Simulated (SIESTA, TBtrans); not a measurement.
# Transport through 9 atomic layers of ZnSe(001), Se-terminated, between Fe(100) leads (relaxed at zero bias, lead layers held), part 2 of 2

A study of how the conductance of 9 atomic layers of ZnSe(001), Se-terminated, between Fe(100) leads (relaxed at zero bias, lead layers held) changes with the level of theory. The current runs along the third cell vector; the first and last atoms are layers of the leads.

SIESTA 5.4.2 and TBtrans 5.4.2; PBE, numerical atomic orbitals (DZP), PseudoDojo norm-conserving files converted to PSML; other levels are named step by step (the session's first sound run).

So far. Step 3 (Bulk run of the lead): SIESTA lists orbital radii in bohr. The longest on the lead's atoms, 6.58 bohr, is 3.48 Å, so two such orbitals overlap up to 6.96 Å; the nearest atoms of layers two apart are 10.11 Å apart. The projectors of the pseudopotentials let the Hamiltonian reach a little farther than the overlap. Step 4 (The junction at zero bias, case PBE, DZP, periodic): This run is periodic; the leads' self-energies come in only at the next step.

## 5. Transmission at zero bias, case PBE, DZP, periodic

This step: PBE, numerical atomic orbitals (DZP), PseudoDojo norm-conserving files converted to PSML; Hamiltonian of the periodic cell between leads' self-energies (TBtrans 5.4.2).

With the Hamiltonian fixed, the transmission follows on an energy grid along the real axis; no further self-consistency is needed.

File TBT.fdf:

```
TS.Voltage 0 eV
TBT.HS DEV.TSHS
%block TBT.k
  12 0 0 0.0
  0 12 0 0.0
  0 0 1 0.0
%endblock TBT.k
%block TBT.Contour.line
  from -1.02 eV to 1.02 eV
  delta 0.04 eV
  method mid-rule
%endblock TBT.Contour.line
TBT.T.Bulk true
TBT.DOS.Gf true
TBT.T.Eig 0
TBT.Elecs.Eta 0.0001 eV
%include DEV.fdf
```

Started as:

```sh
> OMP_NUM_THREADS=1 mpirun -n 4 tbtrans TBT.fdf > periodic.tbt0.out
```

Wall time 49 min (4 MPI ranks of Intel Xeon Platinum 8259CL at 2.50GHz (Skylake/Cascade Lake), shared host); peak memory 0.38 GiB.

Numbers from this step:

* transmission of spin up: 0.01953
* transmission of spin down: 6.24e-4
* open channels, spin up: 4.037
* open channels, spin down: 1.735
* conductance: 0.01021 G₀
* conductance per area: 4.94e12 S/m²

Each spin. The transmission by energy, zero at the Fermi level:

| energy (eV) | up | down |
| --- | --- | --- |
| -1.000 | 0.0461 | 3.2e-4 |
| -0.960 | 0.0150 | 4.0e-4 |
| -0.880 | 0.0164 | 0.0156 |
| -0.840 | 0.0153 | 0.00455 |
| -0.800 | 0.0141 | 0.0185 |
| -0.720 | 0.0128 | 0.0495 |
| -0.680 | 0.0124 | 0.0109 |
| -0.640 | 0.0126 | 0.00430 |
| -0.560 | 0.0169 | 0.00159 |
| -0.520 | 0.0178 | 0.00127 |
| -0.440 | 0.0127 | 9.6e-4 |
| -0.400 | 0.0144 | 9.1e-4 |
| -0.360 | 0.0133 | 9.1e-4 |
| -0.280 | 0.0146 | 0.00196 |
| -0.240 | 0.0154 | 0.00483 |
| -0.200 | 0.0154 | 9.8e-4 |
| -0.160 | 0.0249 | 0.00122 |
| -0.120 | 0.0165 | 0.00170 |
| -0.080 | 0.0172 | 9.9e-4 |
| -0.040 | 0.0179 | 5.0e-4 |
| 0.000 | 0.0195 | 6.2e-4 |
| 0.040 | 0.0200 | 0.00122 |
| 0.080 | 0.0214 | 0.00340 |
| 0.120 | 0.0223 | 0.00758 |
| 0.200 | 0.0276 | 0.00887 |
| 0.240 | 0.0398 | 0.00931 |
| 0.280 | 0.0320 | 0.0230 |
| 0.360 | 0.0288 | 0.0243 |
| 0.400 | 0.0318 | 0.0292 |
| 0.440 | 0.0347 | 0.0331 |
| 0.520 | 0.0421 | 0.0382 |
| 0.560 | 0.0493 | 0.0420 |
| 0.640 | 0.0553 | 0.0694 |
| 0.680 | 0.0581 | 0.0347 |
| 0.720 | 0.0612 | 0.0178 |
| 0.800 | 0.0681 | 7.3e-4 |
| 0.840 | 0.0719 | 0.00115 |
| 0.880 | 0.0759 | 9.9e-4 |
| 0.960 | 0.0850 | 0.00666 |
| 1.000 | 0.0903 | 0.0402 |

At the mean Fermi level; k in fractions of b1, b2. Transmission by k, spin up, the first 40 of 74 rows:

| k1 | k2 | weight | t |
| --- | --- | --- | --- |
| -0.4167 | 0 | 0.01389 | 0.01159 |
| -0.3333 | 0 | 0.01389 | 0.01309 |
| -0.25 | 0 | 0.01389 | 0.007706 |
| -0.1667 | 0 | 0.01389 | 0.01285 |
| -0.08333 | 0 | 0.01389 | 0.3193 |
| 0 | 0 | 0.006944 | 0.6852 |
| 0.5 | 0 | 0.006944 | 0.01095 |
| -0.4167 | 0.08333 | 0.01389 | 0.004576 |
| -0.3333 | 0.08333 | 0.01389 | 0.006452 |
| -0.25 | 0.08333 | 0.01389 | 0.004335 |
| -0.1667 | 0.08333 | 0.01389 | 5.27e-4 |
| -0.08333 | 0.08333 | 0.01389 | 0.1038 |
| 0 | 0.08333 | 0.01389 | 0.3189 |
| 0.08333 | 0.08333 | 0.01389 | 0.1038 |
| 0.1667 | 0.08333 | 0.01389 | 5.27e-4 |
| 0.25 | 0.08333 | 0.01389 | 0.004335 |
| 0.3333 | 0.08333 | 0.01389 | 0.006452 |
| 0.4167 | 0.08333 | 0.01389 | 0.004576 |
| 0.5 | 0.08333 | 0.01389 | 0.005131 |
| -0.4167 | 0.1667 | 0.01389 | 1.54e-4 |
| -0.3333 | 0.1667 | 0.01389 | 4.79e-4 |
| -0.25 | 0.1667 | 0.01389 | 8.79e-4 |
| -0.1667 | 0.1667 | 0.01389 | 8.70e-4 |
| -0.08333 | 0.1667 | 0.01389 | 6.42e-4 |
| 0 | 0.1667 | 0.01389 | 0.005624 |
| 0.08333 | 0.1667 | 0.01389 | 6.42e-4 |
| 0.1667 | 0.1667 | 0.01389 | 8.70e-4 |
| 0.25 | 0.1667 | 0.01389 | 8.79e-4 |
| 0.3333 | 0.1667 | 0.01389 | 4.79e-4 |
| 0.4167 | 0.1667 | 0.01389 | 1.54e-4 |
| 0.5 | 0.1667 | 0.01389 | 2.36e-4 |
| -0.4167 | 0.25 | 0.01389 | 1.26e-4 |
| -0.3333 | 0.25 | 0.01389 | 1.10e-4 |
| -0.25 | 0.25 | 0.01389 | 3.90e-5 |
| -0.1667 | 0.25 | 0.01389 | 8.75e-4 |
| -0.08333 | 0.25 | 0.01389 | 0.004326 |
| 0 | 0.25 | 0.01389 | 0.007829 |
| 0.08333 | 0.25 | 0.01389 | 0.004326 |
| 0.1667 | 0.25 | 0.01389 | 8.75e-4 |
| 0.25 | 0.25 | 0.01389 | 3.90e-5 |

Mulliken DOS an atom, spin up over height of the atomic layer and energy from the Fermi level.

Ten even steps from '_' (0.01 states/eV) to '@' (2.77 states/eV), each cell a mean:
```
____________________________
____________________________
____________________________
____________________________
____________________________
____________________________
____________________________
____________________________
__________________________..
..________________________..
..______________________..::
..______________________..::
::______________________..--
::______________________::--
::..__________________..::--
--..__________________..::--
--..__________________..::--
--..__________________..----
--..__________________..----
--..__________________..----
==..__________________..==**
%%::..______________..::%%@@
```
Columns: height of the atomic layer (Å) from 9.17 to 28.4 (not evenly spaced); rows upwards: energy from the Fermi level (eV) from -1 to 1.

At the mean Fermi level; k in fractions of b1, b2. Transmission by k, spin down, the first 40 of 74 rows:

| k1 | k2 | weight | t |
| --- | --- | --- | --- |
| -0.4167 | 0 | 0.01389 | 1.15e-6 |
| -0.3333 | 0 | 0.01389 | 8.87e-5 |
| -0.25 | 0 | 0.01389 | 7.53e-5 |
| -0.1667 | 0 | 0.01389 | 0.001573 |
| -0.08333 | 0 | 0.01389 | 0.01359 |
| 0 | 0 | 0.006944 | 2.07e-5 |
| 0.5 | 0 | 0.006944 | 5.32e-4 |
| -0.4167 | 0.08333 | 0.01389 | 5.46e-4 |
| -0.3333 | 0.08333 | 0.01389 | 2.57e-4 |
| -0.25 | 0.08333 | 0.01389 | 1.26e-5 |
| -0.1667 | 0.08333 | 0.01389 | 3.81e-5 |
| -0.08333 | 0.08333 | 0.01389 | 4.38e-4 |
| 0 | 0.08333 | 0.01389 | 0.01326 |
| 0.08333 | 0.08333 | 0.01389 | 4.38e-4 |
| 0.1667 | 0.08333 | 0.01389 | 3.81e-5 |
| 0.25 | 0.08333 | 0.01389 | 1.26e-5 |
| 0.3333 | 0.08333 | 0.01389 | 2.57e-4 |
| 0.4167 | 0.08333 | 0.01389 | 5.46e-4 |
| 0.5 | 0.08333 | 0.01389 | 2.80e-6 |
| -0.4167 | 0.1667 | 0.01389 | 2.60e-4 |
| -0.3333 | 0.1667 | 0.01389 | 2.44e-4 |
| -0.25 | 0.1667 | 0.01389 | 1.30e-5 |
| -0.1667 | 0.1667 | 0.01389 | 5.76e-7 |
| -0.08333 | 0.1667 | 0.01389 | 3.80e-5 |
| 0 | 0.1667 | 0.01389 | 0.001551 |
| 0.08333 | 0.1667 | 0.01389 | 3.80e-5 |
| 0.1667 | 0.1667 | 0.01389 | 5.76e-7 |
| 0.25 | 0.1667 | 0.01389 | 1.30e-5 |
| 0.3333 | 0.1667 | 0.01389 | 2.44e-4 |
| 0.4167 | 0.1667 | 0.01389 | 2.60e-4 |
| 0.5 | 0.1667 | 0.01389 | 7.46e-5 |
| -0.4167 | 0.25 | 0.01389 | 5.27e-5 |
| -0.3333 | 0.25 | 0.01389 | 3.92e-6 |
| -0.25 | 0.25 | 0.01389 | 2.99e-9 |
| -0.1667 | 0.25 | 0.01389 | 1.38e-5 |
| -0.08333 | 0.25 | 0.01389 | 1.36e-5 |
| 0 | 0.25 | 0.01389 | 9.41e-5 |
| 0.08333 | 0.25 | 0.01389 | 1.36e-5 |
| 0.1667 | 0.25 | 0.01389 | 1.38e-5 |
| 0.25 | 0.25 | 0.01389 | 2.99e-9 |

Mulliken DOS an atom, spin down over height of the atomic layer and energy from the Fermi level.

Ten even steps from '0' (0.00 states/eV) to '9' (2.20 states/eV), each cell a mean:
```
23000000000322
12000000000212
02000000000201
02000000000201
03000000000301
03000000000201
02000000000301
03000000000300
14000000000911
17000000000821
16000000000610
14000000000310
23000000000321
23000000000322
22000000000223
22000000000223
32000000000333
33000000000334
34000000000444
44000000000445
44000000000445
43000000000345
```
Columns: height of the atomic layer (Å) from 9.17 to 28.4 (not evenly spaced); rows upwards: energy from the Fermi level (eV) from -1 to 1.

Each spin. Open channels of the lead against energy, zero at the Fermi level:

| energy (eV) | up | down |
| --- | --- | --- |
| -1.000 | 5.36 | 4.30 |
| -0.920 | 5.60 | 5.11 |
| -0.800 | 5.14 | 5.37 |
| -0.720 | 4.79 | 5.26 |
| -0.600 | 4.65 | 4.98 |
| -0.520 | 4.62 | 4.15 |
| -0.440 | 4.48 | 4.02 |
| -0.320 | 4.40 | 3.27 |
| -0.240 | 4.23 | 2.40 |
| -0.160 | 4.06 | 2.04 |
| -0.040 | 4.15 | 1.73 |
| 0.000 | 4.04 | 1.73 |
| 0.040 | 3.92 | 1.73 |
| 0.160 | 2.96 | 1.68 |
| 0.240 | 2.46 | 1.57 |
| 0.320 | 2.08 | 1.40 |
| 0.440 | 1.98 | 1.79 |
| 0.520 | 2.08 | 1.91 |
| 0.600 | 2.13 | 1.83 |
| 0.720 | 2.19 | 2.19 |
| 0.800 | 2.19 | 2.52 |
| 0.920 | 2.27 | 3.36 |
| 1.000 | 2.27 | 3.75 |

Each spin; device region. The density of states by energy, zero at the Fermi level; read off at these points; values in states/eV:

| energy (eV) | up | down |
| --- | --- | --- |
| -1.000 | 21.1 | 9.42 |
| -0.920 | 15.0 | 9.77 |
| -0.880 | 10.6 | 12.1 |
| -0.800 | 8.38 | 11.1 |
| -0.720 | 7.82 | 11.2 |
| -0.640 | 7.72 | 9.17 |
| -0.600 | 7.67 | 8.25 |
| -0.520 | 7.33 | 7.58 |
| -0.440 | 6.98 | 6.33 |
| -0.360 | 6.55 | 6.04 |
| -0.320 | 6.31 | 6.17 |
| -0.240 | 6.19 | 6.78 |
| -0.160 | 5.75 | 7.03 |
| -0.120 | 5.24 | 7.17 |
| -0.040 | 4.62 | 4.84 |
| 0.000 | 4.47 | 7.03 |
| 0.040 | 4.09 | 9.06 |
| 0.120 | 2.89 | 12.2 |
| 0.160 | 2.52 | 8.87 |
| 0.240 | 2.57 | 6.57 |
| 0.320 | 1.79 | 4.03 |
| 0.360 | 1.72 | 3.70 |
| 0.440 | 1.69 | 3.05 |
| 0.520 | 1.76 | 4.30 |
| 0.600 | 1.76 | 6.65 |
| 0.640 | 1.79 | 4.33 |
| 0.720 | 1.71 | 3.27 |
| 0.800 | 1.71 | 3.34 |
| 0.880 | 1.79 | 4.68 |
| 0.920 | 1.79 | 5.50 |
| 1.000 | 1.79 | 7.85 |

The conductance is 0.0102 G0. By hand: With G0 = 2e²/h = 77.48 µS, G = 0.0102 × 77.48 µS = 0.791 µS, a resistance of 1.26 MΩ a cell. Per area that is a resistance of 0.202 Ω µm². The largest transmission for spin up lies at normal incidence, 0.69. The largest transmission for spin down lies at k = (-0.08, 0.00), 0.014.

## 6. Self-consistent junction, 0 V, case basis SZP

This step: PBE, numerical atomic orbitals (SZP), PseudoDojo norm-conserving files converted to PSML; periodic run of the junction (SIESTA 5.4.2).

Changed here: basis SZP. A smaller basis is cheaper as a rule and a larger one more complete; the conductance shows what that is worth. The electrode was run again at this level first.

File DEV.fdf:

```
SystemLabel DEV
NumberOfAtoms 43
NumberOfSpecies 3
%block ChemicalSpeciesLabel
  1 26 Fe
  2 34 Se
  3 30 Zn
%endblock ChemicalSpeciesLabel
LatticeConstant 1.0 Ang
%block LatticeVectors
  4.002224 0.000000 0.000000
  0.000000 4.002224 0.000000
  0.000000 0.000000 37.583970
%endblock LatticeVectors
AtomicCoordinatesFormat Ang
%block AtomicCoordinatesAndAtomicSpecies
  0.000000 0.000000 0.707500 1
  2.001112 2.001112 0.707500 1
  2.001112 0.000000 2.122500 1
  0.000000 2.001112 2.122500 1
  0.000000 0.000000 3.537500 1
  2.001112 2.001112 3.537500 1
  2.001112 0.000000 4.952500 1
  0.000000 2.001112 4.952500 1
  0.000000 0.000000 6.367500 1
  2.001112 2.001112 6.367500 1
  2.001112 0.000000 7.782500 1
  0.000000 2.001112 7.782500 1
  -0.000000 -0.000000 9.161392 1
  2.001112 2.001112 9.172107 1
  2.001112 -0.000000 10.553840 1
  0.000000 2.001112 10.635378 1
  -0.000000 0.000000 12.293785 2
  2.001112 0.000000 13.803257 3
  2.001112 2.001112 15.209587 2
  0.000000 2.001112 16.645211 3
  0.000000 -0.000000 18.083360 2
  2.001112 0.000000 19.522650 3
  2.001112 2.001112 20.959027 2
  -0.000000 2.001112 22.365798 3
  0.000000 0.000000 23.877209 2
  2.001112 0.000000 25.544329 1
  -0.000000 2.001112 25.628856 1
  0.000000 0.000000 27.022360 1
  2.001112 2.001112 27.014177 1
  2.001112 0.000000 28.410530 1
  0.000000 2.001112 28.411640 1
  0.000000 0.000000 29.801470 1
  2.001112 2.001112 29.801470 1
  2.001112 0.000000 31.216470 1
  0.000000 2.001112 31.216470 1
  0.000000 0.000000 32.631470 1
  2.001112 2.001112 32.631470 1
  2.001112 0.000000 34.046470 1
  0.000000 2.001112 34.046470 1
  0.000000 0.000000 35.461470 1
  2.001112 2.001112 35.461470 1
  2.001112 0.000000 36.876470 1
  0.000000 2.001112 36.876470 1
%endblock AtomicCoordinatesAndAtomicSpecies
%block DM.InitSpin
  1 2.50
  2 2.50
  3 2.50
  4 2.50
  5 2.50
  6 2.50
  7 2.50
  8 2.50
  9 2.50
  10 2.50
  11 2.50
  12 2.50
  13 2.50
  14 2.50
  15 2.50
  16 2.50
  26 2.50
  27 2.50
  28 2.50
  29 2.50
  30 2.50
  31 2.50
  32 2.50
  33 2.50
  34 2.50
  35 2.50
  36 2.50
  37 2.50
  38 2.50
  39 2.50
  40 2.50
  41 2.50
  42 2.50
  43 2.50
%endblock DM.InitSpin
XC.Functional GGA
XC.Authors PBE
PAO.BasisSize SZP
PAO.EnergyShift 0.01 Ry
PAO.SplitNorm 0.15
Mesh.Cutoff 300 Ry
ElectronicTemperature 300 K
Spin polarized
MaxSCFIterations 200
SCF.MustConverge true
SCF.DM.Tolerance 0.0001
SCF.H.Tolerance 0.001 eV
SCF.Mixer.Method Pulay
SCF.Mixer.Weight 0.05
SCF.Mixer.History 10
WriteMullikenPop 1
%block kgrid.MonkhorstPack
  6 0 0 0.0
  0 6 0 0.0
  0 0 2 0.0
%endblock kgrid.MonkhorstPack
%block TS.Elecs
  Left
  Right
%endblock TS.Elecs
%block TS.Elec.Left
  HS ELEC.TSHS
  DM-init bulk
  chemical-potential Left
  semi-inf-direction -A3
  electrode-position 1
  bulk true
  Eta 0.0001 eV
  Out-of-core true
  tbt.Out-of-core false
%endblock TS.Elec.Left
%block TS.Elec.Right
  HS ELEC.TSHS
  DM-init bulk
  chemical-potential Right
  semi-inf-direction +A3
  electrode-position end -1
  bulk true
  Eta 0.0001 eV
  Out-of-core true
  tbt.Out-of-core false
%endblock TS.Elec.Right
%block TS.ChemPots
  Left
  Right
%endblock TS.ChemPots
%block TS.ChemPot.Left
  mu V/2
  contour.eq
    begin
      C-Left
      T-Left
    end
%endblock TS.ChemPot.Left
%block TS.Contour.C-Left
  part circle
  from -150.0 eV + V/2 to -10 kT + V/2
  points 40
  method g-legendre
%endblock TS.Contour.C-Left
%block TS.Contour.T-Left
  part tail
  from prev to inf
  points 10
  method g-fermi
%endblock TS.Contour.T-Left
%block TS.ChemPot.Right
  mu -V/2
  contour.eq
    begin
      C-Right
      T-Right
    end
%endblock TS.ChemPot.Right
%block TS.Contour.C-Right
  part circle
  from -150.0 eV - V/2 to -10 kT - V/2
  points 40
  method g-legendre
%endblock TS.Contour.C-Right
%block TS.Contour.T-Right
  part tail
  from prev to inf
  points 10
  method g-fermi
%endblock TS.Contour.T-Right
TS.Elecs.Neglect.Principal true
TS.Contours.Eq.Pole 2.5 eV
%block TS.Contours.nEq
  neq
%endblock TS.Contours.nEq
%block TS.Contour.nEq.neq
  part line
  from -|V|/2 - 5 kT to |V|/2 + 5 kT
  delta 0.02 eV
  method mid-rule
%endblock TS.Contour.nEq.neq
Diag.ParallelOverK true
SaveElectrostaticPotential true
DM.UseSaveDM true
SolutionMethod diagon
TS.HS.Save true
```

Started as:

```sh
> OMP_NUM_THREADS=1 mpirun -n 4 siesta DEV.fdf > szp.scf0.out
```

Run time: 31 min. Hardware: 4 MPI ranks; peak memory 1.5 GiB.

Numbers from this step:

| Quantity | Value |
| --- | --- |
| free energy | -155141.6382 eV |
| Fermi energy | -3.056 eV |
| orbitals | 564 |

Mulliken moment by element, in μB:

| element | atoms | mean | spread (r.m.s.) | least | largest |
| --- | --- | --- | --- | --- | --- |
| Fe | 34 | 2.26 | 0.26 | 2.10 | 2.97 |
| Se | 5 | 0.02 | 0.01 | 0.00 | 0.04 |
| Zn | 4 | 0.01 | 0.01 | 0.00 | 0.03 |

The atoms farthest from the mean of their element:

| atom | x, y, z (Å) | Mulliken moment (μB) |
| --- | --- | --- |
| Fe26 | 2.00, 0.00, 25.54 | 2.97 |
| Fe16 | 0.00, 2.00, 10.64 | 2.96 |
| Fe27 | 0.00, 2.00, 25.63 | 2.91 |
| Fe15 | 2.00, 0.00, 10.55 | 2.90 |
| Fe3 | 2.00, 0.00, 2.12 | 2.10 |
| Fe33 | 2.00, 2.00, 29.80 | 2.10 |
| Fe39 | 0.00, 2.00, 34.05 | 2.11 |
| Fe31 | 0.00, 2.00, 28.41 | 2.11 |

The largest force on an atom between the electrode layers is 0.57 eV/Å.

## 7. Transmission at zero bias, case basis SZP

This step: PBE, numerical atomic orbitals (SZP), PseudoDojo norm-conserving files converted to PSML; Hamiltonian of the periodic cell between leads' self-energies (TBtrans 5.4.2).

TBT.fdf is that of step 5.

Started as:

```sh
> OMP_NUM_THREADS=1 mpirun -n 4 tbtrans TBT.fdf > szp.tbt0.out
```

The job ended after 17 min (4 MPI ranks; peak memory 0.29 GiB).

Numbers from this step:

```yaml
transmission_of_spin_up: 0.001889
transmission_of_spin_down: 0.001046
open_channels_spin_up: 4.435
open_channels_spin_down: 1.374
conductance: 0.001403 G₀
conductance_per_area: 6.79e11 S/m²
```

Each spin. Table of transmission by energy, zero at the Fermi level:

| energy (eV) | up | down |
| --- | --- | --- |
| -1.000 | 0.0135 | 6.4e-4 |
| -0.960 | 0.0198 | 7.1e-4 |
| -0.880 | 0.00464 | 0.00221 |
| -0.840 | 0.00454 | 0.0116 |
| -0.800 | 0.00398 | 0.0302 |
| -0.720 | 0.00283 | 0.00550 |
| -0.680 | 0.00264 | 0.00178 |
| -0.640 | 0.00268 | 0.00101 |
| -0.560 | 0.00409 | 7.9e-4 |
| -0.520 | 0.00517 | 6.6e-4 |
| -0.440 | 0.00419 | 6.4e-4 |
| -0.400 | 0.00255 | 7.9e-4 |
| -0.360 | 0.00176 | 0.00124 |
| -0.280 | 0.00335 | 0.00175 |
| -0.240 | 0.00223 | 4.1e-4 |
| -0.200 | 0.00259 | 5.9e-4 |
| -0.120 | 0.00204 | 1.7e-4 |
| -0.080 | 0.00229 | 1.1e-4 |
| -0.040 | 0.00181 | 1.6e-4 |
| 0.000 | 0.00189 | 0.00105 |
| 0.040 | 0.00220 | 3.0e-4 |
| 0.080 | 0.00218 | 0.00396 |
| 0.120 | 0.00268 | 0.00250 |
| 0.200 | 0.00203 | 2.6e-4 |
| 0.240 | 0.00210 | 6.9e-4 |
| 0.280 | 0.00289 | 4.1e-4 |
| 0.360 | 0.00245 | 9.4e-4 |
| 0.400 | 0.00263 | 2.0e-4 |
| 0.440 | 0.00295 | 1.5e-4 |
| 0.520 | 0.00330 | 1.0e-3 |
| 0.560 | 0.00351 | 0.00128 |
| 0.640 | 0.00419 | 3.9e-4 |
| 0.680 | 0.00460 | 0.0106 |
| 0.720 | 0.00509 | 0.00691 |
| 0.800 | 0.00633 | 7.2e-4 |
| 0.840 | 0.00711 | 5.7e-4 |
| 0.880 | 0.00806 | 9.4e-4 |
| 0.960 | 0.0104 | 0.00243 |
| 1.000 | 0.0120 | 0.00352 |

The conductance is 0.00140 G0, 0.14 times that of the case PBE, DZP, periodic. Per area that is a resistance of 1.47 Ω µm².

## 8. Levels compared

This step: transmission of one junction over levels of basis, functional and code, with cost (SIESTA post-processed).

The levels are set side by side. They share one geometry, unless a row names other leads, so they differ by the settings that each row names.

Times from shared hosts. Ladder, by row:

| level | program | T at E_F, sum over listed spins | conductance (G0) | r.m.s. of T(E) from the first row | core-minutes, all zero-bias steps |
| --- | --- | --- | --- | --- | --- |
| PBE, DZP, periodic | TBtrans | 0.02016 | 0.01021 | 0 | 557.7 |
| basis SZP | TBtrans | 0.002935 | 0.001403 | 0.04883 | 196 |

1e-10 stands for smaller values and for energies where a level's lead has no channel. Table of transmission by energy, zero at the Fermi level:

| energy (eV) | PBE, DZP, periodic | basis SZP |
| --- | --- | --- |
| -1.000 | 0.0464 | 0.0142 |
| -0.920 | 0.0145 | 0.00698 |
| -0.880 | 0.0319 | 0.00686 |
| -0.800 | 0.0326 | 0.0342 |
| -0.760 | 0.0627 | 0.0162 |
| -0.720 | 0.0623 | 0.00833 |
| -0.640 | 0.0169 | 0.00369 |
| -0.600 | 0.0160 | 0.00387 |
| -0.520 | 0.0191 | 0.00583 |
| -0.440 | 0.0136 | 0.00484 |
| -0.360 | 0.0142 | 0.00299 |
| -0.320 | 0.0144 | 0.00630 |
| -0.240 | 0.0202 | 0.00264 |
| -0.160 | 0.0262 | 0.00293 |
| -0.120 | 0.0182 | 0.00222 |
| -0.040 | 0.0184 | 0.00197 |
| 0.000 | 0.0202 | 0.00294 |
| 0.040 | 0.0213 | 0.00249 |
| 0.120 | 0.0299 | 0.00518 |
| 0.160 | 0.0351 | 0.00732 |
| 0.240 | 0.0491 | 0.00279 |
| 0.320 | 0.0505 | 0.00331 |
| 0.360 | 0.0531 | 0.00339 |
| 0.440 | 0.0678 | 0.00311 |
| 0.520 | 0.0803 | 0.00430 |
| 0.600 | 0.0939 | 0.00423 |
| 0.640 | 0.125 | 0.00458 |
| 0.720 | 0.0790 | 0.0120 |
| 0.800 | 0.0688 | 0.00705 |
| 0.880 | 0.0769 | 0.00900 |
| 0.920 | 0.0826 | 0.0103 |
| 1.000 | 0.130 | 0.0155 |

## 9. Results

```
conductance, PBE, DZP, periodic                                                      : 0.0102 G₀
conductance, basis SZP                                                               : 0.00140 G₀
largest force component left on a free atom in the relaxation shown, at its settings : 0.0726 eV/Å
```

What this shows: The conductance is 0.0102 G0 by PBE, DZP, periodic and spans 0.00140 (basis SZP) to 0.0102 G0 (PBE, DZP, periodic) over the 2 levels of the ladder counted here; side tests aren't counted. So the choice decides the result. In the case PBE, DZP, periodic the junction passes 0.35 % of what the lead's channels allow. Its spin polarisation (up − down)/(up + down) at the Fermi level is 94 %, and it runs from 73 to 95 % within 0.08 eV. Among rungs that give a conductance the cost spans 196 to 558 core-minutes on shared hosts, where costs within about 30 % count as alike and the number of cycles enters too; no other level comes within 10 % of the conductance by PBE, DZP, periodic. In the case basis SZP T(E), summed over spins, doesn't run one way near the Fermi level; it lies from 0.0020 to 0.0061 within 0.08 eV. The transverse mesh and the energy step were not refined, so the conductance is not shown to be converged. The barrier is strained to the lead's lattice, with one termination and registry; semilocal functionals give it too small a gap. Of the session's 8 records, 1 is not shown: repeated electrode runs and relaxations, cycles of the same form as earlier ones, some side tests of settings, or summaries that rest on unsound runs.

[Logs are printed without paths, hosts, clocks, repeated set-up lines and the standing remarks that a program may print on its own settings, such as how far it seeks lower states.]

[Hosts, paths, dates, database ids (printed as entryN), source tags and the programs' standing remarks are cut or masked in the printed files.]
